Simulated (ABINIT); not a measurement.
**GaH3 (Pm-3m): from the cell to the phonon bands**

How does GaH3 (Pm-3m) vibrate, and is this structure a minimum?

Method: DFT PBE, scalar-relativistic, plane waves, PseudoDojo norm-conserving pseudopotentials, in ABINIT 10.8.3.

Most raw output is cut from this account.

The structure was built from a prototype and need not be the compound's stable phase.

### 1. The starting structure

Symmetry: Pm-3m, No. 221, cubic system. The conventional cell has a = 3.919 Å, b = 3.919 Å, c = 3.919 Å, α = 90.00°, β = 90.00°, γ = 90.00°. Nearest to Ga lie 6 H at 1.96 Å. H has 2 Ga at 1.96 Å nearest. Farther neighbours are not listed.

### 2. A probe with smearing

A first run with smearing and empty bands tells whether the crystal has a gap, which decides between fixed occupations and smearing later on.

probe.abi

```
# ground state
tolvrs 1.0d-08
prtden 1
prtwf 1

# basis, mesh and filling
ecut 36.0
ngkpt 6 6 6
nshiftk 1
shiftk 0.0 0.0 0.0
istwfk *1
occopt 7
tsmear 0.005
nband 14
nstep 100
diemac 9.0
prtebands 0
prtgsr 0
useylm 1

# cell and atoms
acell 3*1.0 Angstrom
rprim 
    3.9188 0.0 0.0
    0.0 3.9188 0.0
    0.0 0.0 3.9188
ntypat 2
znucl 31 1
natom 4
typat 1 2 2 2
xred 
    0.0 0.0 0.0
    0.5 0.0 0.0
    0.0 0.5 0.0
    0.0 0.0 0.5
pp_dirpath "./pseudo"
pseudos "Ga.upf, H.upf"
```

Command:

```sh
OMP_NUM_THREADS=1 mpirun -n 4 abinit probe.abi > probe.log
```

The job ended after 14 s (4 MPI ranks of Arm Neoverse V1, shared host).

This step gave:

| Item | Value |
| --- | --- |
| volume per atom | 15.05 Å³ |
| pressure | -10.54 GPa |
| gap on the k-mesh | 0 eV |

No gap opens on this mesh, so smearing is kept; the printed pressure holds the stress of the finite basis too.

### 3. Rough relaxation

The typed start is rough, so a first relaxation with smearing and loose thresholds takes it towards rest cheaply.

prerelax.abi

```
# relaxation
ionmov 2
optcell 2
dilatmx 1.15
chkdilatmx 0
ntime 40
tolmxf 3.0d-04
tolvrs 1.0d-10
prtwf 0
prtden 0
chksymtnons 0

# basis, mesh and filling
ecut 36.0
ecutsm 3.0
ngkpt 4 4 4
nshiftk 1
shiftk 0.0 0.0 0.0
istwfk *1
occopt 7
tsmear 0.005
nband 14
nstep 100
diemac 1000000.0
prtebands 0
prtgsr 0
useylm 1

# cell and atoms
acell 3*1.0 Angstrom
rprim 
    3.9188 0.0 0.0
    0.0 3.9188 0.0
    0.0 0.0 3.9188
ntypat 2
znucl 31 1
natom 4
typat 1 2 2 2
xred 
    0.0 0.0 0.0
    0.5 0.0 0.0
    0.0 0.5 0.0
    0.0 0.0 0.5
pp_dirpath "./pseudo"
pseudos "Ga.upf, H.upf"
```

Command:

```sh
OMP_NUM_THREADS=1 mpirun -n 4 abinit prerelax.abi > prerelax.log
```

Elapsed: 50 s, on 4 MPI ranks.

Step by step:

| step | energy less that of the first step (eV) | largest force (eV/Å) | volume (Å³) |
| --- | --- | --- | --- |
| 1 | 0.0000 | 0.0000 | 60.18 |
| 2 | -0.1048 | 0.0000 | 58.42 |
| 3 | -0.4837 | 0.0000 | 36.31 |
| 4 | -0.6676 | 0.0000 | 45.26 |
| 5 | -0.6909 | 0.0000 | 43.10 |
| 6 | -0.6917 | 0.0000 | 42.64 |

| conventional cell, symmetrised | before | after | change |
| --- | --- | --- | --- |
| a (Å) | 3.919 | 3.493 | -10.9 % |
| b (Å) | 3.919 | 3.493 | -10.9 % |
| c (Å) | 3.919 | 3.493 | -10.9 % |
| volume (Å³/atom) | 15.05 | 10.66 | -29.2 % |

The relaxed structure:

```
Ga H
1.0
     3.49349    0.00000    0.00000
     0.00000    3.49349    0.00000
     0.00000    0.00000    3.49349
Ga H
1 3
Cartesian
  0.0000 0.0000 0.0000
  1.7467 0.0000 0.0000
  0.0000 1.7467 0.0000
  0.0000 0.0000 1.7467
```

Numbers from this step:

```
volume per atom : 10.66 Å³
pressure        : 0.02831 GPa
```

The volume changes by -29.2 % in this run and stands -29.2 % from the first cell.

### 4. Rough relaxation

The cell changed much, so the rough relaxation is repeated on a basis made for the new cell.

prerelax.abi, as its differences from that of step 3:

```diff
@@ -31,5 +31,5 @@
 rprim 
-    3.9188 0.0 0.0
-    0.0 3.9188 0.0
-    0.0 0.0 3.9188
+    3.493493592 0.0 0.0
+    0.0 3.493493592 0.0
+    0.0 0.0 3.493493592
 ntypat 2
```

Run time: 9.5 s. Hardware: 4 MPI ranks; 38 s of CPU time.

Little changed from the start: no atom moved by 0.005 Å and no cell edge by 0.1 %.

Numbers from this step:

| Property | Result |
| --- | --- |
| pressure | 0.02833 GPa |

The volume changes by +0.0 % in this run and stands -29.2 % from the first cell.

### 5. Relaxation

The harmonic expansion needs vanishing forces, and a free crystal bears no stress, so cell and atoms are brought to rest. Stress is more sensitive to the basis than forces are: the last 3 Ha under the cutoff are smoothed with ecutsm, and the cutoff is raised above that of the later runs.

relax.abi

```
# relaxation
ionmov 2
optcell 2
dilatmx 1.08
ntime 40
tolmxf 1.0d-05
tolvrs 1.0d-14
prtwf 0
prtden 0
chksymtnons 0

# basis, mesh and filling
ecut 44.0
ecutsm 3.0
ngkpt 8 8 8
nshiftk 1
shiftk 0.0 0.0 0.0
istwfk *1
occopt 3
tsmear 0.01
nband 14
nstep 100
diemac 1000000.0
prtebands 0
prtgsr 0
useylm 1

# cell and atoms
acell 3*1.0 Angstrom
rprim 
    3.493493594 0.0 0.0
    0.0 3.493493594 0.0
    0.0 0.0 3.493493594
ntypat 2
znucl 31 1
natom 4
typat 1 2 2 2
xred 
    0.0 0.0 0.0
    0.5 0.0 0.0
    0.0 0.5 0.0
    0.0 0.0 0.5
pp_dirpath "./pseudo"
pseudos "Ga.upf, H.upf"
```

Command:

```sh
OMP_NUM_THREADS=1 mpirun -n 4 abinit relax.abi > relax.log
```

Elapsed: 70 s, on 4 MPI ranks; 4.7 min of CPU time.

Step by step:

| step | energy less that of the first step (eV) | largest force (eV/Å) | volume (Å³) |
| --- | --- | --- | --- |
| 1 | 0.0000 | 0.0000 | 42.64 |
| 2 | -0.0001 | 0.0000 | 42.68 |
| 3 | -0.0003 | 0.0000 | 42.90 |

| conventional cell, symmetrised | before | after | change |
| --- | --- | --- | --- |
| a (Å) | 3.493 | 3.501 | +0.2 % |
| b (Å) | 3.493 | 3.501 | +0.2 % |
| c (Å) | 3.493 | 3.501 | +0.2 % |
| volume (Å³/atom) | 10.66 | 10.73 | +0.6 % |

Numbers from this step:

| Property | Result |
| --- | --- |
| volume per atom | 10.73 Å³ |
| pressure | 0.001873 GPa |

The volume changes by +0.6 % in this run and stands -28.7 % from the first cell.

### 6. Ground state

The response is built on these wavefunctions, so the potential is converged far more tightly than an energy would need. Smearing stays on, as the first look found no gap above 0.3 eV.

gs.abi

```
# ground state
tolvrs 1.0d-16
prtden 1
prtwf 1

# basis, mesh and filling
ecut 36.0
ngkpt 8 8 8
nshiftk 1
shiftk 0.0 0.0 0.0
istwfk *1
occopt 3
tsmear 0.01
nband 14
nstep 100
diemac 1000000.0
prtebands 0
prtgsr 0
useylm 1

# cell and atoms
acell 3*1.0 Angstrom
rprim 
    3.500721441 0.0 0.0
    0.0 3.500721441 0.0
    0.0 0.0 3.500721441
ntypat 2
znucl 31 1
natom 4
typat 1 2 2 2
xred 
    0.0 0.0 0.0
    0.5 0.0 0.0
    0.0 0.5 0.0
    0.0 0.0 0.5
pp_dirpath "./pseudo"
pseudos "Ga.upf, H.upf"
```

Command:

```sh
OMP_NUM_THREADS=1 mpirun -n 4 abinit gs.abi > gs.log
```

It took 15 s on 4 MPI ranks; 61 s of CPU time.

This step gave:

| Property | Result |
| --- | --- |
| pressure | -0.9382 GPa |

The cell stands at -0.94 GPa: the relaxation ran with a smoothed and higher cutoff, and the difference is a stress of the finite basis.

### 7. Linear response at Γ

At q = 0 one unit cell holds all displacements. The response is solved for single atoms along the cell's directions, and symmetry skips those that follow from others. The crystal is treated as a metal, which screens a static field, so no field response is asked.

dfpt_gamma.abi

```

# common to the responses
getwfk_filepath "gso_WFK"
kptopt 2
nqpt 1
qpt 0.0 0.0 0.0
asr 0
chneut 0

# displacements
rfphon 1
rfatpol 1 4
rfdir 1 1 1
tolvrs 1.0d-10
prtwf 0

# basis, mesh and filling
ecut 36.0
ngkpt 8 8 8
nshiftk 1
shiftk 0.0 0.0 0.0
istwfk *1
occopt 3
tsmear 0.01
nband 14
nstep 100
diemac 1000000.0
prtebands 0
prtgsr 0
useylm 1

# cell and atoms
acell 3*1.0 Angstrom
rprim 
    3.500721441 0.0 0.0
    0.0 3.500721441 0.0
    0.0 0.0 3.500721441
ntypat 2
znucl 31 1
natom 4
typat 1 2 2 2
xred 
    0.0 0.0 0.0
    0.5 0.0 0.0
    0.0 0.5 0.0
    0.0 0.0 0.5
pp_dirpath "./pseudo"
pseudos "Ga.upf, H.upf"
```

Command:

```sh
OMP_NUM_THREADS=1 mpirun -n 4 abinit dfpt_gamma.abi > dfpt_gamma.log
```

Wall time 80 s (4 MPI ranks).

This step gave:

- largest acoustic frequency at the zone centre before the sum rule: -4.85 cm⁻¹
- highest optical zone-centre mode (no LO-TO term): 1560 cm⁻¹
- lowest optical zone-centre mode: 321.9 cm⁻¹

The acoustic modes at Γ come out as far as 4.8 cm⁻¹ from zero, where they should vanish, a small numerical error.

### 8. Modes with the sum rule

anaddb reads the merged derivatives and imposes the acoustic sum rule.

anaddb.abi

```
ddb_filepath "gamma_DDB"
output_file "anaddb.abo"
outdata_prefix "anaddb"
asr 1
chneut 1
enunit 2
eivec 1
nph1l 1
qph1l 0.0 0.0 0.0 1.0
```

mrgddb.in

```
gamma_DDB
merged
2
dfpt_gammao_DDB
gso_DDB
```

Command:

```sh
mrgddb < mrgddb.in > mrgddb.log
OMP_NUM_THREADS=1 anaddb anaddb.abi > anaddb.log
```

Run time: 0.51 s. Hardware: 1 thread.

No LO-TO term; unit eigenvectors of the mass-weighted matrix, from anaddb's displacements. The modes at Γ (shares of kinetic energy by element, %):

| mode | frequency (cm⁻¹) | symmetry | Ga % | H % |
| --- | --- | --- | --- | --- |
| 1 | 0.0 | acoustic | 96 | 4 |
| 2 | 0.0 | acoustic | 96 | 4 |
| 3 | 0.0 | acoustic | 96 | 4 |
| 4 | 321.9 | T1u | 4 | 96 |
| 5 | 321.9 | T1u | 4 | 96 |
| 6 | 321.9 | T1u | 4 | 96 |
| 7 | 511.7 | T2u | 0 | 100 |
| 8 | 511.7 | T2u | 0 | 100 |
| 9 | 511.7 | T2u | 0 | 100 |
| 10 | 1559.7 | T1u | 0 | 100 |
| 11 | 1559.7 | T1u | 0 | 100 |
| 12 | 1559.7 | T1u | 0 | 100 |

Displacements in mode 4 (321.9 cm⁻¹), the largest set to 1:
```
Ga1  0.00  0.00 -0.04
H2   0.00  0.00  1.00
H3   0.00  0.00  1.00
H4   0.00  0.00  0.44
```

Displacements in mode 10 (1559.7 cm⁻¹), the largest set to 1:
```
Ga1  0.00  0.00  0.01
H2   0.00  0.00  0.23
H3   0.00  0.00  0.23
H4   0.00  0.00 -1.00
```

The rule moves no optical mode by more than 0.1 cm⁻¹.

### 9. Ground state

Scaled from the time of the run at Γ, the full q mesh would overrun the time at hand on this k mesh, so the ground state is made again on a coarser one.

gs.abi, as its differences from that of step 6:

```diff
@@ -7,3 +7,3 @@
 ecut 36.0
-ngkpt 8 8 8
+ngkpt 4 4 4
 nshiftk 1
```

Command:

```sh
OMP_NUM_THREADS=1 mpirun -n 4 abinit gs.abi > gs.log
```

Elapsed: 6.4 s, on 4 MPI ranks; 25 s of CPU time.

Read from the output:

```
pressure : -0.8020 GPa
```

### 10. Zone-centre response

The zone centre is solved again, so that all wavevectors share one k mesh.

dfpt_gamma.abi, as its differences from that of step 7:

```diff
@@ -18,3 +18,3 @@
 ecut 36.0
-ngkpt 8 8 8
+ngkpt 4 4 4
 nshiftk 1
```

Command:

```sh
OMP_NUM_THREADS=1 mpirun -n 4 abinit dfpt_gamma.abi > dfpt_gamma.log
```

Elapsed: 22 s, on 4 MPI ranks.

Numbers from this step:

```
largest acoustic frequency at the zone centre before the sum rule : 0.38 cm⁻¹
highest optical zone-centre mode (no LO-TO term)                  : 1547 cm⁻¹
lowest optical zone-centre mode                                   : 317.6 cm⁻¹
```

The acoustic modes at Γ come out as far as 0.4 cm⁻¹ from zero, where they should vanish, a small numerical error.

### 11. Linear response on the mesh

Linear response treats each wavevector in the unit cell, with no supercell; the 4×4×4 mesh fixes the range of the force constants to be had.

dfpt_q.abi

```
ndtset 9

# wavevectors
qpt1 0.25 0.0 0.0
qpt2 0.5 0.0 0.0
qpt3 0.25 0.25 0.0
qpt4 0.5 0.25 0.0
qpt5 0.5 0.5 0.0
qpt6 0.25 0.25 0.25
qpt7 0.5 0.25 0.25
qpt8 0.5 0.5 0.25
qpt9 0.5 0.5 0.5

# displacements
getwfk_filepath "gso_WFK"
getwfq_filepath "gso_WFK"
kptopt 3
nqpt 1
rfphon 1
rfatpol 1 4
rfdir 1 1 1
tolvrs 1.0d-10
prtwf 0

# basis, mesh and filling
ecut 36.0
ngkpt 4 4 4
nshiftk 1
shiftk 0.0 0.0 0.0
istwfk *1
occopt 3
tsmear 0.01
nband 14
nstep 100
diemac 1000000.0
prtebands 0
prtgsr 0
useylm 1

# cell and atoms
acell 3*1.0 Angstrom
rprim 
    3.500721441 0.0 0.0
    0.0 3.500721441 0.0
    0.0 0.0 3.500721441
ntypat 2
znucl 31 1
natom 4
typat 1 2 2 2
xred 
    0.0 0.0 0.0
    0.5 0.0 0.0
    0.0 0.5 0.0
    0.0 0.0 0.5
pp_dirpath "./pseudo"
pseudos "Ga.upf, H.upf"
```

Command:

```sh
OMP_NUM_THREADS=1 mpirun -n 4 abinit dfpt_q.abi > dfpt_q.log
```

It took 18 min on 4 MPI ranks.

Read from the output:

```
lowest mode on the q mesh (acoustic ones at the zone centre apart) : -83.16 cm⁻¹
```

Frequencies (cm⁻¹) before the sum rule at the irreducible wavevectors but Γ, which is solved apart; negative means imaginary. Frequencies by wavevector:

| q (fractions) | star | mode 1 | mode 2 | mode 3 | mode 4 | mode 10 | mode 11 | mode 12 |
| --- | --- | --- | --- | --- | --- | --- | --- | --- |
| 0.25 0 0 | 6 | 47.95 | 47.95 | 151.5 | 397.8 | 1499 | 1534 | 1534 |
| 0.5 0 0 | 3 | 58.17 | 58.17 | 214.1 | 435.5 | 1320 | 1526 | 1526 |
| 0.25 0.25 0 | 12 | 42.45 | 58.03 | 159.3 | 164.5 | 1300 | 1519 | 1560 |
| 0.5 0.25 0 | 12 | 63.25 | 153.5 | 211.1 | 362 | 1083 | 1512 | 1572 |
| 0.5 0.5 0 | 3 | 66.76 | 72.96 | 220.4 | 220.4 | 870 | 1503 | 1649 |
| 0.25 0.25 0.25 | 8 | -83.16 | -83.16 | 154 | 154 | 1251 | 1251 | 1640 |
| 0.5 0.25 0.25 | 12 | 128.9 | 159.2 | 159.3 | 209.1 | 1005 | 1190 | 1677 |
| 0.5 0.5 0.25 | 6 | 90.57 | 148.9 | 213.6 | 213.6 | 889.8 | 1090 | 1725 |
| 0.5 0.5 0.5 | 1 | 106.8 | 106.8 | 106.8 | 237.7 | 896.7 | 896.7 | 1756 |

### 12. Dispersion

anaddb transforms the dynamical matrices to force constants and back along the path; points of the mesh come back as solved, but for the sum rule and, in polar crystals, the LO-TO term at Γ; the rest is interpolation.

anaddb.abi

```
ddb_filepath "all_DDB"
output_file "anaddb.abo"
outdata_prefix "anaddb"
ifcflag 1
ngqpt 4 4 4
nqshft 1
q1shft 0.0 0.0 0.0
asr 1
chneut 0
dipdip 0
dipquad 0
quadquad 0
enunit 0
eivec 0
nph1l 62
qph1l 
    0.0 0.0 0.0 1.0
    0.0 0.05 0.0 1.0
    0.0 0.1 0.0 1.0
    0.0 0.15 0.0 1.0
    0.0 0.2 0.0 1.0
    0.0 0.25 0.0 1.0
    0.0 0.3 0.0 1.0
    0.0 0.35 0.0 1.0
    0.0 0.4 0.0 1.0
    0.0 0.45 0.0 1.0
    0.0 0.5 0.0 1.0
    0.05 0.5 0.0 1.0
    0.1 0.5 0.0 1.0
    0.15 0.5 0.0 1.0
    0.2 0.5 0.0 1.0
    0.25 0.5 0.0 1.0
    0.3 0.5 0.0 1.0
    0.35 0.5 0.0 1.0
    0.4 0.5 0.0 1.0
    0.45 0.5 0.0 1.0
    0.5 0.5 0.0 1.0
    0.45 0.45 0.0 1.0
    0.4 0.4 0.0 1.0
    0.35 0.35 0.0 1.0
    0.3 0.3 0.0 1.0
    0.25 0.25 0.0 1.0
    0.2 0.2 0.0 1.0
    0.15 0.15 0.0 1.0
    0.1 0.1 0.0 1.0
    0.05 0.05 0.0 1.0
    0.0 0.0 0.0 1.0
    0.05 0.05 0.05 1.0
    0.1 0.1 0.1 1.0
    0.15 0.15 0.15 1.0
    0.2 0.2 0.2 1.0
    0.25 0.25 0.25 1.0
    0.3 0.3 0.3 1.0
    0.35 0.35 0.35 1.0
    0.4 0.4 0.4 1.0
    0.45 0.45 0.45 1.0
    0.5 0.5 0.5 1.0
    0.45 0.5 0.45 1.0
    0.4 0.5 0.4 1.0
    0.35 0.5 0.35 1.0
    0.3 0.5 0.3 1.0
    0.25 0.5 0.25 1.0
    0.2 0.5 0.2 1.0
    0.15 0.5 0.15 1.0
    0.1 0.5 0.1 1.0
    0.05 0.5 0.05 1.0
    0.0 0.5 0.0 1.0
    0.5 0.5 0.5 1.0
    0.5 0.5 0.45 1.0
    0.5 0.5 0.4 1.0
    0.5 0.5 0.35 1.0
    0.5 0.5 0.3 1.0
    0.5 0.5 0.25 1.0
    0.5 0.5 0.2 1.0
    0.5 0.5 0.15 1.0
    0.5 0.5 0.1 1.0
    0.5 0.5 0.05 1.0
    0.5 0.5 0.0 1.0
```

mrgddb.in

```
all_DDB
merged
10
dfpt_gammao_DDB
dfpt_qo_DS1_DDB
dfpt_qo_DS2_DDB
dfpt_qo_DS3_DDB
dfpt_qo_DS4_DDB
dfpt_qo_DS5_DDB
dfpt_qo_DS6_DDB
dfpt_qo_DS7_DDB
dfpt_qo_DS8_DDB
dfpt_qo_DS9_DDB
```

Command:

```sh
mrgddb < mrgddb.in > mrgddb.log
OMP_NUM_THREADS=1 anaddb anaddb.abi > anaddb.log
```

Wall time 0.57 s (1 thread).

Numbers from this step:

- lowest frequency on the path: -82.79 cm⁻¹

Anaddb. The phonon branches at the labelled points (cm⁻¹):

| point | branch 1 | branch 2 | branch 3 | branch 4 | branch 9 | branch 10 | branch 11 | branch 12 |
| --- | --- | --- | --- | --- | --- | --- | --- | --- |
| Γ | 0 | 0 | 0 | 318 | 513 | 1548 | 1548 | 1548 |
| halfway | 48 | 48 | 152 | 398 | 559 | 1499 | 1534 | 1534 |
| X | 58 | 58 | 214 | 436 | 691 | 1320 | 1526 | 1526 |
| halfway | 63 | 154 | 211 | 362 | 775 | 1083 | 1512 | 1572 |
| M | 67 | 73 | 220 | 220 | 821 | 870 | 1503 | 1649 |
| halfway | 43 | 58 | 159 | 164 | 723 | 1300 | 1519 | 1561 |
| Γ | 0 | 0 | 0 | 318 | 513 | 1548 | 1548 | 1548 |
| halfway | -83 | -83 | 154 | 154 | 741 | 1252 | 1252 | 1640 |
| R | 107 | 107 | 107 | 238 | 805 | 897 | 897 | 1756 |
| halfway | 129 | 159 | 159 | 209 | 782 | 1005 | 1190 | 1677 |
| X | 58 | 58 | 214 | 436 | 691 | 1320 | 1526 | 1526 |
| jump to R | 107 | 107 | 107 | 238 | 805 | 897 | 897 | 1756 |
| halfway | 91 | 149 | 214 | 214 | 812 | 890 | 1090 | 1725 |
| M | 67 | 73 | 220 | 220 | 821 | 870 | 1503 | 1649 |

The path dips to 83i cm⁻¹.

### 13. Sums over the zone

Sums over the zone need many more wavevectors than were solved, so the interpolation is sampled on a dense mesh.

anaddb.abi

```
ddb_filepath "all_DDB"
output_file "anaddb.abo"
outdata_prefix "anaddb"
ifcflag 1
ngqpt 4 4 4
nqshft 1
q1shft 0.0 0.0 0.0
asr 1
chneut 0
dipdip 0
dipquad 0
quadquad 0
prtdos 2
ng2qpt 13 13 13
dosdeltae 4.5563e-06
ntemper 11
temperinc 100.0
tempermin 0.0
```

Command:

```sh
OMP_NUM_THREADS=1 anaddb anaddb.abi > anaddb.log
```

It took 1.7 s on 1 thread.

Numbers from this step:

| Quantity | Value |
| --- | --- |
| share of modes beyond 3i cm⁻¹ on the dense interpolated mesh | 6.00e-4 |

The phonon density of states has structure finer than the step of the table below, so its rows give means over 100 cm⁻¹, whole bins alone (the curve runs from -113 to 1783 cm⁻¹). Peaks (cm⁻¹: height): 67.2: 0.0252, 175.2: 0.0272, 211.2: 0.0314, 799.2: 0.0133, 1567.2: 0.00792.

Tetrahedra. Table of phonon density of states by wavenumber; means over each step:

| wavenumber (cm⁻¹) | phonon density of states (1/cm⁻¹/cell) |
| --- | --- |
| 0 | 0.00101 |
| 100 | 0.0164 |
| 200 | 0.0198 |
| 300 | 0.00691 |
| 400 | 0.00812 |
| 500 | 0.00843 |
| 600 | 0.0107 |
| 700 | 0.0109 |
| 800 | 0.00768 |
| 900 | 0.00163 |
| 1000 | 0.00249 |
| 1100 | 0.00240 |
| 1200 | 0.00249 |
| 1300 | 0.00277 |
| 1400 | 0.00320 |
| 1500 | 0.00566 |
| 1600 | 0.00607 |
| 1700 | 0.00327 |

### 14. Outcome

```json
{
 "space group after relaxation": "Pm-3m",
 "volume per atom": "10.7 Å³",
 "highest optical zone-centre mode (no LO-TO term)": "1560 cm⁻¹",
 "lowest optical zone-centre mode": "321.9 cm⁻¹",
 "q mesh": "4×4×4",
 "lowest mode on the q mesh (acoustic ones at the zone centre apart)": "-83.2 cm⁻¹",
 "imaginary modes on the q mesh": "yes"
}
```

**Reading.** GaH3 (Pm-3m) is unstable: a mode solved on the 4×4×4 mesh is imaginary, 83i cm⁻¹; its spectrum reaches 1756 cm⁻¹. At the PBE level the optical modes of GaH3 (Pm-3m) at the zone centre run from 322 to 1560 cm⁻¹. The base run prints -0.80 GPa, mostly the error of a finite basis; the relaxation, with a smoothed and higher cutoff, had brought the cell to rest. The most unstable solved mode lies at q = (0.25, 0.25, 0.25), inside the zone; the branch may be imaginary down to Γ, which would mean a shear instability, or point to a longer period. These are harmonic frequencies: anharmonic shifts and widths and the lattice's thermal expansion are left out. The Fermi-Dirac smearing of 0.01 Ha is an electronic temperature of 3158 K, which adds a pressure of its own and can shift the volume and soft modes. In a metal the frequencies hang on the k mesh and the smearing, most of all near Kohn anomalies. The structure is a hypothetical one, built on a prototype.

[Host names and launcher messages were left out of these logs when they were recorded.]

[Logs are printed without paths, hosts, clocks, repeated set-up lines and the standing remarks that a program may print on its own settings, such as how far it seeks lower states.]

[Hosts, paths, dates, database ids (printed as entryN), source tags and the programs' standing remarks are cut or masked in the printed files.]
